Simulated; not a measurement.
# Simulated STM of Cu(111)-(2x1)-S, hcp site

Aim: Tersoff-Hamann images and vacuum spectra of Cu(111)-(2x1)-S, hcp site.

Method: plane-wave DFT, r2SCAN, built-in PAW, in the first sound run; inputs show where later runs differ.

## Step 1: Starting point

The cell holds 9 atoms: 8 Cu and 1 S. Its edges and angles: a = 5.105 Å, b = 2.553 Å, c = 25.168 Å, α = 90.0°, β = 90.0°, γ = 60.0°. Vacuum lies along c.

## Step 2: Relaxation

The structure is relaxed first, because levels and dipoles at a surface follow the positions of the outer atoms.

Input file input.yaml:

```yaml
crystal:
  lattice:
    - [5.1053109602, 0.0, 0.0]
    - [1.27632774, 2.2106644929, 0.0]
    - [0.0, 0.0, 25.1683128049]
  atoms:
    - { symbol: Cu, position: [0.0, 0.0, 0.3377262539] }
    - { symbol: Cu, position: [0.5, 0.0, 0.3377262539] }
    - { symbol: Cu, position: [0.16666667, 0.33333333, 0.420538101] }
    - { symbol: Cu, position: [0.66666667, 0.33333333, 0.420538101] }
    - { symbol: Cu, position: [0.33333333, 0.66666667, 0.5033499481] }
    - { symbol: Cu, position: [0.83333333, 0.66666667, 0.5033499481] }
    - { symbol: Cu, position: [0.0, 0.0, 0.5861617952] }
    - { symbol: Cu, position: [0.5, 0.0, 0.5861617952] }
    - { symbol: S, position: [0.3333333333, 0.6666666667, 0.6622737461] }
kpoints:
  mp_grid: { grid: [6, 12, 1] }
hamiltonian:
  xc: r2scan
scf:
  occupations: { method: fermi_dirac, width: 0.1 }
  convergence: { dr2_threshold: 1.0e-08 }
efield:
  axis: 3
  dipole_correction: true
  ramp_position: 0.97
  ramp_width: 0.06
relax:
  f_tol: 0.015
  max_steps: 90
  constraints: [{ sites: [0, 1, 2, 3] }]
output:
  write_potential: true
  write_density: true
  volumetric_format: npy
```

The run is started by

```console
$ dft run input.yaml --threads 4 --pin off --max-ram 6144MiB --backend cpu --events-out ev --progress --plain --runs-dir out
```

Numbers of over 12 decimals in the logs are rounded to 6 here.

What it wrote:

```text
Engine: dft, aarch64-unknown-linux-gnu
Pseudopotentials: kind: paw
Pseudopotential: Cu, paw, valence charge 19, recommended cutoff 500 eV (meta_gga), Cu.paw
Pseudopotential: S, paw, valence charge 6, recommended cutoff 500 eV (meta_gga), S.paw
Functional definition: r2SCAN
  parameter k0 = 0.174
  parameter k1 = 0.065
  parameter a1 = 4.9479
  exchange = r2scan_x(k0 = k0, k1 = k1, a1 = a1)
  correlation = r2scan_c
Crystal: 9 atoms, lattice volume = 284.053 Å³
Basis set: ecut = 500 eV, 7255 PW (Γ), exchange–correlation on 160×80×768 points (64 copies of the dense FFT grid, shifted against one another)
Bands: 95, of which v1, the nominal top of the filled ones, is band 79 counted from 1 (78 counted from 0)
Symmetry: 2 space group operations
Space group: Pm (ITA 6), of the structure as read, at distance tolerance 6.6e-5 Å
k-points: 25 of 72 (time reversal used)
Non-local potential: Cu, projectors of the file, l = 0: 3, l = 1: 2, l = 2: 3, l = 3: 1
Non-local potential: S, projectors of the file, l = 0: 2, l = 1: 2, l = 2: 2
PAW form: soft (Blöchl's): semilocal exchange-correlation on the pseudo side does not see the compensation charge
PAW frozen core: Cu, regenerated for the run's functional (the file was generated under x = pbe(κ = 0.804, μ = 0.219515), c = pbe(β = 0.066725))
PAW frozen core: S, regenerated for the run's functional (the file was generated under x = pbe(κ = 0.804, μ = 0.219515), c = pbe(β = 0.066725))
PAW one-centre angular grid: Cu, 590 points (default); XC on 160 Gauss nodes
PAW one-centre angular grid: S, 302 points (default); XC on 160 Gauss nodes
Initial density: superposition of atomic densities (neutral atoms: chi_scale 0, normalization atom), corrected by the library's trained network
Initial wavefunctions: pseudopotential atomic-orbital guess
Functional: x = r2scan, c = r2scan; τ floored in thin density (d = 2e-4 eV/Å³)
SCF iter   1: F=—  HF=-53954.332545 eV  |F-HF|=—  |Δ(HF+E_count)|=         —  Δρ=2.51e-2  dr2=1.03e0  dr2_τ=1.30e-2  ethr=1.77e-3  p=-0.048 e·Å  D=-3.03e-2 V/Å  ΔV_dip=0.76 eV  dr2_dipole=1.75e-7  V_vac-E_F(+/−)=5.87/5.11 eV  ⟨swp⟩=7.8  Hψ=10293  notcnv=0  defer=97
efield: sawtooth ramp at fractional position 0.9700 (set: `efield.ramp_position`, or a place that a band, a saddle search or an elastic batch's reference lends), width 0.0600; the density the first Hamiltonian is built on has a dipole p = -0.048 e·Å; the dipole correction subtracts the counter field D = -3.03e-2 V/Å, which shifts the + side's vacuum level by +0.76 eV against the − side's; the planar-averaged density in the ramp window peaks in size at 3.8e-5 e/Å³
preconditioner: auto → LDOS  [metal: Δε(μ)=0.070 eV  Ē_g=9.041 eV  σ=0.100 eV  W_gap=0.17  n_scr=58 (ndim 8)  ℏωp=21.4 eV  f_vac=0.578  D(μ)=3.09/eV (n_scr^D=10)  β→1.0]
SCF iter   2: F=—  HF=-53955.638321 eV  |F-HF|=—  |Δ(HF+E_count)|=    1.31e0  Δρ=6.16e-2  dr2=6.11e0  dr2_τ=3.18e-2  ethr=6.51e-4  p=-0.071 e·Å  D=-4.55e-2 V/Å  ΔV_dip=1.15 eV  dr2_dipole=1.56e-2  V_vac-E_F(+/−)=5.74/4.59 eV  ⟨swp⟩=3.0  Hψ=6206  notcnv=0  defer=153  recentre
SCF iter   3: F=—  HF=-53954.220756 eV  |F-HF|=—  |Δ(HF+E_count)|=    1.42e0  Δρ=8.65e-3  dr2=1.34e-1  dr2_τ=1.17e-3  ethr=6.51e-4  p=-0.054 e·Å  D=-3.41e-2 V/Å  ΔV_dip=0.86 eV  dr2_dipole=1.08e-4  V_vac-E_F(+/−)=5.88/5.03 eV  ⟨swp⟩=3.0  Hψ=5965  notcnv=0  defer=140
SCF iter   4: F=—  HF=-53954.197456 eV  |F-HF|=—  |Δ(HF+E_count)|=   2.33e-2  Δρ=2.26e-3  dr2=1.02e-2  dr2_τ=1.05e-4  ethr=8.49e-5  p=-0.053 e·Å  D=-3.38e-2 V/Å  ΔV_dip=0.85 eV  dr2_dipole=6.95e-4  V_vac-E_F(+/−)=5.79/4.94 eV  ⟨swp⟩=2.0  Hψ=4037  notcnv=0  defer=149
SCF iter   5: F=—  HF=-53954.195819 eV  |F-HF|=—  |Δ(HF+E_count)|=   1.64e-3  Δρ=4.11e-4  dr2=1.15e-3  dr2_τ=1.07e-5  ethr=6.48e-6  p=-0.054 e·Å  D=-3.44e-2 V/Å  ΔV_dip=0.87 eV  dr2_dipole=1.90e-4  V_vac-E_F(+/−)=5.79/4.92 eV  ⟨swp⟩=2.0  Hψ=3443  notcnv=0  defer=149
SCF iter   6: F=—  HF=-53954.195984 eV  |F-HF|=—  |Δ(HF+E_count)|=   1.65e-4  Δρ=3.01e-4  dr2=3.22e-4  dr2_τ=2.99e-6  ethr=7.27e-7  p=-0.055 e·Å  D=-3.50e-2 V/Å  ΔV_dip=0.88 eV  dr2_dipole=7.90e-5  V_vac-E_F(+/−)=5.78/4.90 eV  ⟨swp⟩=2.0  Hψ=3469  notcnv=0  defer=149
SCF iter   7: F=—  HF=-53954.196076 eV  |F-HF|=—  |Δ(HF+E_count)|=   9.24e-5  Δρ=1.57e-4  dr2=5.74e-5  dr2_τ=5.83e-7  ethr=2.04e-7  p=-0.055 e·Å  D=-3.53e-2 V/Å  ΔV_dip=0.89 eV  dr2_dipole=1.23e-5  V_vac-E_F(+/−)=5.78/4.89 eV  ⟨swp⟩=2.0  Hψ=3436  notcnv=0  defer=149
SCF iter   8: F=—  HF=-53954.196072 eV  |F-HF|=—  |Δ(HF+E_count)|=   4.11e-6  Δρ=5.15e-5  dr2=8.39e-6  dr2_τ=8.12e-8  ethr=3.63e-8  p=-0.056 e·Å  D=-3.54e-2 V/Å  ΔV_dip=0.89 eV  dr2_dipole=2.71e-6  V_vac-E_F(+/−)=5.78/4.89 eV  ⟨swp⟩=2.4  Hψ=3469  notcnv=0  defer=149
SCF iter   9: F=—  HF=-53954.196243 eV  |F-HF|=—  |Δ(HF+E_count)|=   1.70e-4  Δρ=2.28e-5  dr2=1.30e-6  dr2_τ=1.70e-8  ethr=5.31e-9  p=-0.056 e·Å  D=-3.55e-2 V/Å  ΔV_dip=0.89 eV  dr2_dipole=8.27e-8  V_vac-E_F(+/−)=5.78/4.88 eV  ⟨swp⟩=2.0  Hψ=3549  notcnv=0  defer=149
SCF iter  10: F=—  HF=-53954.196243 eV  |F-HF|=—  |Δ(HF+E_count)|=   4.17e-7  Δρ=1.36e-5  dr2=4.34e-7  dr2_τ=3.72e-9  ethr=8.20e-10  p=-0.056 e·Å  D=-3.56e-2 V/Å  ΔV_dip=0.90 eV  dr2_dipole=1.38e-8  V_vac-E_F(+/−)=5.78/4.88 eV  ⟨swp⟩=2.0  Hψ=3389  notcnv=0  defer=149
SCF iter  11: F=—  HF=-53954.196243 eV  |F-HF|=—  |Δ(HF+E_count)|=   1.12e-7  Δρ=5.40e-6  dr2=8.86e-8  dr2_τ=1.07e-9  ethr=2.74e-10  p=-0.056 e·Å  D=-3.56e-2 V/Å  ΔV_dip=0.90 eV  dr2_dipole=8.90e-10  V_vac-E_F(+/−)=5.78/4.88 eV  ⟨swp⟩=2.0  Hψ=3378  notcnv=0  defer=149
SCF iter  12: F=—  HF=-53954.196243 eV  |F-HF|=—  |Δ(HF+E_count)|=   4.21e-8  Δρ=2.69e-6  dr2=2.05e-8  dr2_τ=3.83e-10  ethr=5.61e-11  p=-0.056 e·Å  D=-3.56e-2 V/Å  ΔV_dip=0.90 eV  dr2_dipole=6.47e-10  V_vac-E_F(+/−)=5.78/4.88 eV  ⟨swp⟩=2.0  Hψ=3374  notcnv=0  defer=149
SCF iter  13: F=-53954.196243 eV  HF=-53954.196243 eV  |F-HF|=5.85e-9  |Δ(HF+E_count)|=   3.71e-8  Δρ=1.28e-6  dr2=3.03e-9  dr2_τ=4.59e-11  ethr=6.33e-12  p=-0.056 e·Å  D=-3.56e-2 V/Å  ΔV_dip=0.90 eV  dr2_dipole=2.86e-11  V_vac-E_F(+/−)=5.78/4.88 eV  ⟨swp⟩=9.4  Hψ=15589  notcnv=0
SCF 1 converged in 13 iterations: F = -53954.196243 eV  dr2 = 3.03e-9
  greatest PAW one-centre occupation: 1.000 electrons in one spin orbital (limit 2), on the Cu atom at site 6 (counted from 0), in its partial waves of l = 0
relax step   1: F+E_penalty+E_count = -53954.19624312 eV  Δ(F+E_penalty+E_count) = +0.000e0 eV  max|allowed force component| = 1.057e0 eV/Å  Δτ_max = 0.0000 Å  (13 SCF iters, accepted)
Initial density: handed on by an earlier stage of this run
[...]
SCF 5 converged in 10 iterations: F = -53954.335316 eV  dr2 = 4.92e-9
relax step   5: F+E_penalty+E_count = -53954.33531608 eV  Δ(F+E_penalty+E_count) = -4.264e-3 eV  max|allowed force component| = 5.171e-3 eV/Å  Δτ_max = 0.0286 Å  (10 SCF iters, accepted)
NSCF: frozen V_eff on 25 k-points
the band table was solved once a step of the walk had ended and its energy, with any forces and stress, was formed, with the checks that follow a solve (12953 applications of the Hamiltonian). They found nothing against the state; the energy, forces and stress were not computed again (output.eigenvalues in the input reference)
iter 1 solved again at ethr=3.11e-12 eV; its pass at ethr=3.10e-3 eV (dr2=4.92e-9 eV) is discarded
SCF iter   1: F=—  HF=-53954.335316 eV  |F-HF|=—  |Δ(HF+E_count)|=         —  Δρ=1.30e-6  dr2=4.92e-9  dr2_τ=4.44e-11  ethr=3.11e-12  p=-0.044 e·Å  D=-2.83e-2 V/Å  ΔV_dip=0.71 eV  dr2_dipole=2.21e-10  V_vac-E_F(+/−)=5.58/4.86 eV  ⟨swp⟩=2.2  Hψ=8379  notcnv=0
efield: sawtooth ramp at fractional position 0.9700 (kept from the solve that this one continues, or follows in the run), width 0.0600; the density the first Hamiltonian is built on has a dipole p = -0.044 e·Å; the dipole correction subtracts the counter field D = -2.83e-2 V/Å, which shifts the + side's vacuum level by +0.71 eV against the − side's; the planar-averaged density in the ramp window peaks in size at 2.1e-6 e/Å³
preconditioner: auto → LDOS  [metal: Δε(μ)=0.039 eV  Ē_g=9.021 eV  σ=0.100 eV  W_gap=0.10  n_scr=58 (ndim 8)  ℏωp=21.4 eV  f_vac=0.586  D(μ)=2.75/eV (n_scr^D=10)  β→1.0]
iter 2 met the thresholds in force, and the SCF goes on: an eigenvalue changes by 7.24 meV, over its tolerance of 3.16 meV (output.eigenvalues, Limitations)
SCF iter   2: F=-53954.335316 eV  HF=-53954.335316 eV  |F-HF|=6.83e-9  |Δ(HF+E_count)|=   3.50e-9  Δρ=2.18e-6  dr2=7.97e-9  dr2_τ=3.39e-11  ethr=3.11e-12  p=-0.044 e·Å  D=-2.83e-2 V/Å  ΔV_dip=0.71 eV  dr2_dipole=1.08e-11  V_vac-E_F(+/−)=5.58/4.86 eV  ⟨swp⟩=9.0  Hψ=15430  notcnv=0
iter 3 met the thresholds in force, and the SCF goes on: an eigenvalue changes by 6.55 meV, over its tolerance of 3.16 meV (output.eigenvalues, Limitations)
SCF iter   3: F=-53954.335316 eV  HF=-53954.335316 eV  |F-HF|=5.46e-10  |Δ(HF+E_count)|=  3.20e-10  Δρ=6.12e-7  dr2=7.50e-10  dr2_τ=4.71e-12  ethr=3.11e-12  p=-0.044 e·Å  D=-2.83e-2 V/Å  ΔV_dip=0.71 eV  dr2_dipole=5.90e-12  V_vac-E_F(+/−)=5.58/4.86 eV  ⟨swp⟩=7.0  Hψ=15545  notcnv=0
Mixer restart at iter 3: flushing history
SCF iter   4: F=-53954.335316 eV  HF=-53954.335316 eV  |F-HF|=8.86e-8  |Δ(HF+E_count)|=   7.65e-9  Δρ=3.94e-6  dr2=7.28e-8  dr2_τ=1.36e-10  ethr=1.00e-12  p=-0.044 e·Å  D=-2.83e-2 V/Å  ΔV_dip=0.71 eV  dr2_dipole=1.20e-8  V_vac-E_F(+/−)=5.58/4.86 eV  ⟨swp⟩=2.6  Hψ=4402  notcnv=0  κ⁻¹=1.0e0(r=1)
SCF iter   5: F=-53954.335316 eV  HF=-53954.335316 eV  |F-HF|=1.70e-7  |Δ(HF+E_count)|=   1.37e-9  Δρ=2.34e-6  dr2=1.18e-7  dr2_τ=1.02e-10  ethr=1.00e-12  p=-0.044 e·Å  D=-2.83e-2 V/Å  ΔV_dip=0.71 eV  dr2_dipole=5.19e-8  V_vac-E_F(+/−)=5.58/4.86 eV  ⟨swp⟩=2.1  Hψ=4108  notcnv=0  κ⁻¹=5.9e-2(r=2)
SCF iter   6: F=-53954.335316 eV  HF=-53954.335316 eV  |F-HF|=7.78e-9  |Δ(HF+E_count)|=   4.18e-9  Δρ=5.13e-7  dr2=7.50e-9  dr2_τ=8.91e-12  ethr=1.00e-12  p=-0.044 e·Å  D=-2.83e-2 V/Å  ΔV_dip=0.71 eV  dr2_dipole=8.01e-10  V_vac-E_F(+/−)=5.58/4.86 eV  ⟨swp⟩=7.1  Hψ=14705  notcnv=0
SCF 6 converged in 6 iterations: F = -53954.335316 eV  dr2 = 7.50e-9
NSCF: frozen V_eff on 25 k-points
the band table was solved once a step of the walk had ended and its energy, with any forces and stress, was formed, with the checks that follow a solve (10463 applications of the Hamiltonian). They found nothing against the state; the energy, forces and stress were not computed again (output.eigenvalues in the input reference)
WARN: The output density's exchange-correlation potential varies sharply where the density is thin. Do not read a vacuum level from v_tot or v_xc, or from such a field of the output density. On a cell that repeats whose density bears no net charge and no dipole along the vacuum's axis use v_es (v_loc + v_h of the components); under efield.dipole_correction with no amplitude use v_es + v_field, which holds any externa [...]
SCF converged after 6 iterations
an eigenvalue changed by more than its tolerance at an iteration that met the thresholds in force, so the SCF went on 2 times, its first undamped step at iteration 3: the last check found none over its tolerance
Free energy (F): -53954.335316 eV
Harris-Foulkes:  -53954.335316 eV  (|F-HF|=7.78e-9)
Internal energy: -53954.244452 eV  (E = F + TS)
E sigma→0 (E₀):  -53954.289884 eV
Entropy (-TS):   -0.090864 eV (-10.096 meV/atom)
Fermi energy:    2.802593 eV
Dipole field:    D = -0.028272 V/Å  (p = -0.044381 e·Å, saw-weighted, corrected)
Work function:   Φ+ = 5.5768 eV   Φ− = 4.8653 eV
Levels:          The Fermi level and band energies are counted from a zero that moves with the ramp; work functions are not
--- Per-component energies (eV) ---
  E_band       = -5195.515273
  E_kinetic    = 2502.647434
  E_local      = -401791.894304  (includes V_loc(G=0)·N_el)
  E_nonlocal   = 3200.623050
  E_hartree    = 197927.914738
  E_xc         = -758.200549
  E_vxc        = -1086.667357  (∫ρ·V_xc dr)
  E_paw        = -14042.355324  (= ΣΔE_a)
  E_vpaw       = -3948.779452  (= ΣTr[D̂ρ^β])
  E_aug_tail   = 0.001134  (compensation charges beyond the density's cutoff)
  E_vtau       = 76.296548  (kinetic-family band-sum trace: ∫τ·v_τ [+ j·A + Jᵃ·Aᵃ] dr)
  E_efield     = 0.000627  (sawtooth field / dipole correction)
  E_vefield    = -3.605369  (∫n·V_field dr)
  E_ewald      = 159009.537372
  E_core_change = -2.518631  (= ΣΔE_core)
  E_smearing   = -0.090864  (= −TS)
  E_closure    = -0.000000  (closes the sum)
  Σ components = -53954.335316   (vs F -53954.335316, Δ=0.00e0)
--- Forces (eV/Å), atoms counted from 1 ---
  atom   1  Cu    -0.02648871     0.01529326     0.24376477
  atom   2  Cu     0.03245575    -0.01873833     0.24198188
  atom   3  Cu    -0.00766978     0.00442815    -0.19503551
  atom   4  Cu     0.00216642    -0.00125078    -0.28891036
  atom   5  Cu     0.00516738    -0.00298339     0.00126190
  atom   6  Cu    -0.00453057     0.00261572    -0.00105259
  atom   7  Cu     0.00084653    -0.00048874    -0.00191973
  atom   8  Cu    -0.00275963     0.00159327    -0.00102855
  atom   9  S      0.00081102    -0.00046824     0.00093869
  max |Σ_I F_I| component: 1.59e-6 eV/Å
--- Band table (eV; the first three rows and the last of 25) ---
  k-point 0: bands = [... 75 lower, 1.2354, 1.4367, 1.4440, 2.0460, 2.5106, 3.3819, 3.9598, 4.3769, ... 12 higher]
  k-point 1: bands = [... 75 lower, 1.2492, 1.3106, 1.4659, 2.4446, 2.7615, 3.3417, 4.2262, 5.2043, ... 12 higher]
  k-point 2: bands = [... 75 lower, 1.2409, 1.4809, 1.8648, 2.6645, 3.3042, 3.6933, 3.8211, 4.9131, ... 12 higher]
  k-point 24: bands = [... 75 lower, 2.4550, 2.6275, 2.8855, 3.3531, 3.9186, 4.9827, 5.8480, 7.4492, ... 12 higher]
--- Relaxed structure (5 steps of the walk, 5 accepted, 0 SCFs on fresh bases) ---
  F+E_penalty+E_count = -53954.33531608 eV   max|allowed force component| = 5.171e-3 eV/Å
  atoms:
    - { symbol: Cu, position: [0.0, 0.0, 0.3377262539] }
    - { symbol: Cu, position: [0.500000, 0, 0.3377262539] }
    - { symbol: Cu, position: [0.166667, 0.333333, 0.420538101] }
    - { symbol: Cu, position: [0.66666667, 0.333333, 0.420538101] }
    - { symbol: Cu, position: [0.334448, 0.665552, 0.501196] }
    - { symbol: Cu, position: [0.831168, 0.668832, 0.501606] }
    - { symbol: Cu, position: [-0.0071803, 0.0071803, 0.581326] }
    - { symbol: Cu, position: [0.506564, -0.00656359, 0.584433] }
    - { symbol: S, position: [0.294655, 0.705345, 0.652450] }
```

Run time: 4.1 min. Hardware: 4 threads of Arm Neoverse V2, shared host; peak memory 2 GiB; 16 min of CPU time.

Step by step:

```tsv
step	energy less that of the first step (eV)	largest force component (eV/Å)
1	0.0000	1.0571
2	-0.0808	0.7003
3	-0.1318	0.2236
4	-0.1348	0.1840
5	-0.1391	0.0052
```

The run keeps the 2 symmetry operations that it works with, so distortions that break them were not tested.

The atoms that moved most (Å):

```tsv
atom	dx	dy	dz	length
S9	-0.148	0.086	-0.247	0.301
Cu7	-0.027	0.016	-0.122	0.126
Cu5	0.004	-0.002	-0.054	0.054
Cu8	0.025	-0.015	-0.044	0.052
Cu6	-0.008	0.005	-0.044	0.045
```

Numbers from this step:

```
energy at zero smearing        : -53954.2899 eV
work function, upper face      : 5.577 eV
work function, lower face      : 4.865 eV
dipole along the normal        : -0.04438 e·Å
step between the vacuum levels : 0.7116 eV
```

The relaxation took 5 steps and lowered the energy by 0.14 eV; the largest force on the free atoms ends at 0.0052 eV/Å.

The work function of the upper face is 5.58 eV.

[end of part 1 of 3]

[Logs are printed without paths, hosts, clocks, repeated set-up lines and the standing remarks that a program may print on its own settings, such as how far it seeks lower states.]

[Hosts, paths, dates, database ids (printed as entryN), source tags and the programs' standing remarks are cut or masked in the printed files.]
